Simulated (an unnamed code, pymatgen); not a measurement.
# MgFe4: diffraction from a script

Wanted: positions, intensities and indices of the lines of MgFe4. A made-up structure: cell and coordinates come from a PBEsol relaxation of a made-up starting structure.

Library: pymatgen 2026.9.24; kinematic powder X-ray diffraction, neutral independent atoms without anomalous dispersion, Lorentz-polarisation factor of an unpolarised beam without monochromator. For the neutron runs: kinematic powder neutron diffraction, constant wavelength, bound coherent scattering lengths of natural elements, Lorentz factor 1/(sin² θ cos θ), nuclear scattering alone.

## Run 1: Cu Kα (mean) X-rays, λ = 1.54184 Å

run.py:

```python
from pymatgen.analysis.diffraction.xrd import XRDCalculator
from pymatgen.core import Lattice, Structure

s = Structure.from_spacegroup(
    "I4/mmm", Lattice.tetragonal(3.67563, 9.26806),
    ["Fe", "Fe", "Mg"],
    [[0.5, 0.5, 0.10999],
     [0.5, 0, 0.25],
     [0, 0, 0]], tol=1e-3)
print(s.composition.formula, "|", len(s), "sites | density %.3f g/cm^3" % s.density)
calc = XRDCalculator(wavelength="CuKa")
pat = calc.get_pattern(s, two_theta_range=(10, 90))
print("2theta      d       I   hkl x multiplicity")
for tt, d, i, hkls in zip(pat.x, pat.d_hkls, pat.y, pat.hkls):
    if i >= 2:
        print("%7.3f %7.4f %7.2f  " % (tt, d, i) + " ".join("(" + " ".join(map(str, h["hkl"])) + ")x%d" % h["multiplicity"] for h in hkls))
```

```console
$ python run.py
```

```text
Mg2 Fe8 | 10 sites | density 6.569 g/cm^3
2theta      d       I   hkl x multiplicity
 19.153  4.6340   30.73  (0 0 2)x2
 26.080  3.4167   49.67  (1 0 1)x8
 38.050  2.3650   28.22  (1 0 3)x8
 39.764  2.2669  100.00  (1 1 2)x8
 49.603  1.8378   62.75  (2 0 0)x4
 52.941  1.7295   60.04  (1 1 4)x8
 53.649  1.7084    6.87  (2 0 2)x8
 55.523  1.6551   24.25  (1 0 5)x8
 56.889  1.6185    9.74  (2 1 1)x16
 59.879  1.5447    5.90  (0 0 6)x2
 64.179  1.4512   10.85  (2 1 3)x16
 70.981  1.3279    3.72  (1 1 6)x8
 72.773  1.2995   17.95  (2 2 0)x4
 76.066  1.2513    2.19  (2 2 2)x8
 77.634  1.2299   16.48  (2 1 5)x16
 81.378  1.1825    8.98  (2 0 6)x8
 83.433  1.1585    4.65  (0 0 8)x2
 85.202  1.1389    2.30  (3 0 3)x8
 86.282  1.1274   17.84  (3 1 2)x16
```

It took 1.1 s on 4 threads of Arm Neoverse V2, on a shared host, peak memory 0.17 GiB.

19 lines are printed; the strongest is 112 at 39.76° (d = 2.267 Å).

## Run 2: neutrons of λ = 1.622 Å

sample.cif:

```cif
data_sample
_cell_length_a 3.67563
_cell_length_b 3.67563
_cell_length_c 9.26806
_cell_angle_alpha 90.0000
_cell_angle_beta 90.0000
_cell_angle_gamma 90.0000
_space_group_name_H-M_alt 'I4/mmm'
_space_group_IT_number 139
loop_
_space_group_symop_operation_xyz
  'x,y,z'
  '-x,-y,-z'
  '-y,x,z'
  'y,-x,-z'
  '-x,-y,z'
  'x,y,-z'
  'y,-x,z'
  '-y,x,-z'
  'x,-y,-z'
  '-x,y,z'
  '-y,-x,-z'
  'y,x,z'
  '-x,y,-z'
  'x,-y,z'
  'y,x,-z'
  '-y,-x,z'
  'x+1/2,y+1/2,z+1/2'
  '-x+1/2,-y+1/2,-z+1/2'
  '-y+1/2,x+1/2,z+1/2'
  'y+1/2,-x+1/2,-z+1/2'
  '-x+1/2,-y+1/2,z+1/2'
  'x+1/2,y+1/2,-z+1/2'
  'y+1/2,-x+1/2,z+1/2'
  '-y+1/2,x+1/2,-z+1/2'
  'x+1/2,-y+1/2,-z+1/2'
  '-x+1/2,y+1/2,z+1/2'
  '-y+1/2,-x+1/2,-z+1/2'
  'y+1/2,x+1/2,z+1/2'
  '-x+1/2,y+1/2,-z+1/2'
  'x+1/2,-y+1/2,z+1/2'
  'y+1/2,x+1/2,-z+1/2'
  '-y+1/2,-x+1/2,z+1/2'
loop_
_atom_site_label
_atom_site_type_symbol
_atom_site_fract_x
_atom_site_fract_y
_atom_site_fract_z
_atom_site_occupancy
  Fe1 Fe 0.500000 0.500000 0.10999 1
  Fe2 Fe 0.500000 0.000000 0.250000 1
  Mg1 Mg 0.000000 0.000000 0.000000 1
```

File run.py:

```python
from pymatgen.analysis.diffraction.neutron import NDCalculator
from pymatgen.core import Structure

s = Structure.from_file("sample.cif")
print(s.composition.formula, "|", len(s), "sites | density %.3f g/cm^3" % s.density)
calc = NDCalculator(wavelength=1.622, debye_waller_factors={"Fe": 0.91, "Mg": 0.96})
pat = calc.get_pattern(s, two_theta_range=(0, 90))
print("2theta      d       I   hkl x multiplicity")
for tt, d, i, hkls in zip(pat.x, pat.d_hkls, pat.y, pat.hkls):
    if i >= 1:
        print("%7.3f %7.4f %7.2f  " % (tt, d, i) + " ".join("(" + " ".join(map(str, h["hkl"])) + ")x%d" % h["multiplicity"] for h in hkls))
```

```console
$ python run.py
```

```text
Mg2 Fe8 | 10 sites | density 6.569 g/cm^3
2theta      d       I   hkl x multiplicity
 20.158  4.6340   13.67  (0 0 2)x2
 27.462  3.4167   25.09  (1 0 1)x8
 36.364  2.5991    2.46  (1 1 0)x4
 40.110  2.3650   29.49  (1 0 3)x8
 40.977  2.3170    1.51  (0 0 4)x2
 41.926  2.2669  100.00  (1 1 2)x8
 52.372  1.8378   78.66  (2 0 0)x4
 55.928  1.7295   72.33  (1 1 4)x8
 56.682  1.7084    7.29  (2 0 2)x8
 58.683  1.6551   37.19  (1 0 5)x8
 60.142  1.6185   11.09  (2 1 1)x16
 63.340  1.5447    8.34  (0 0 6)x2
 67.955  1.4512   21.93  (2 1 3)x16
 68.561  1.4399    2.30  (2 0 4)x8
 75.288  1.3279    8.79  (1 1 6)x8
 77.228  1.2995   39.44  (2 2 0)x4
 80.804  1.2513    3.97  (2 2 2)x8
 82.512  1.2299   41.55  (2 1 5)x16
 83.777  1.2146    3.19  (3 0 1)x8
 86.605  1.1825   20.03  (2 0 6)x8
 88.860  1.1585   12.41  (0 0 8)x2
```

Run time: 1.1 s on 4 threads of Arm Neoverse V2 (shared host), peak memory 0.17 GiB.

21 lines are printed; the strongest is 112 at 41.93° (d = 2.267 Å).

## Run 3: Co Kα (mean) X-rays, λ = 1.79026 Å

Contents of run.py:

```python
from pymatgen.analysis.diffraction.xrd import XRDCalculator
from pymatgen.core import Structure

s = Structure.from_file("sample.cif")
print(s.composition.formula, "|", len(s), "sites | density %.3f g/cm^3" % s.density)
calc = XRDCalculator(wavelength="CoKa")
pat = calc.get_pattern(s, two_theta_range=(5, 80))
from math import pi
print("  2theta        Q        d        I  hkl")
for tt, d, i, hkls in zip(pat.x, pat.d_hkls, pat.y, pat.hkls):
    if i >= 2:
        print(f"{tt:8.3f} {2 * pi / d:8.4f} {d:8.4f} {i:8.2f}  " + " ".join("(" + " ".join(map(str, h["hkl"])) + ")x%d" % h["multiplicity"] for h in hkls))
```

```console
$ python run.py
```

```text
Mg2 Fe8 | 10 sites | density 6.569 g/cm^3
  2theta        Q        d        I  hkl
  22.275   1.3559   4.6340    31.95  (0 0 2)x2
  30.376   1.8389   3.4167    51.06  (1 0 1)x8
  44.481   2.6568   2.3650    28.31  (1 0 3)x8
  46.517   2.7718   2.2669   100.00  (1 1 2)x8
  58.295   3.4188   1.8378    61.83  (2 0 0)x4
  62.337   3.6329   1.7295    59.08  (1 1 4)x8
  63.198   3.6779   1.7084     6.76  (2 0 2)x8
  65.482   3.7963   1.6551    23.88  (1 0 5)x8
  67.153   3.8820   1.6185     9.61  (2 1 1)x16
  70.830   4.0676   1.5447     5.85  (0 0 6)x2
  76.171   4.3298   1.4512    10.95  (2 1 3)x16
```

Time and hardware: 1.1 s on 4 threads of Arm Neoverse V2, on a shared host, peak memory 0.19 GiB.

11 lines are printed; the strongest is 112 at 46.52° (d = 2.267 Å).

**Reading.** The cell of run 1 is tetragonal, I4/mmm. All indices obey h+k+l=2n, so the lattice is body-centred (I). The space group sets no further condition on zones or rows. Absences alone leave I4, I-4, I4/m, I422, I4mm, I-4m2, I-42m and I4/mmm; intensities must choose among them.

[Logs are printed without paths, hosts, clocks, repeated set-up lines and the standing remarks that a program may print on its own settings, such as how far it seeks lower states.]

[A formula made up here can match a known compound.]
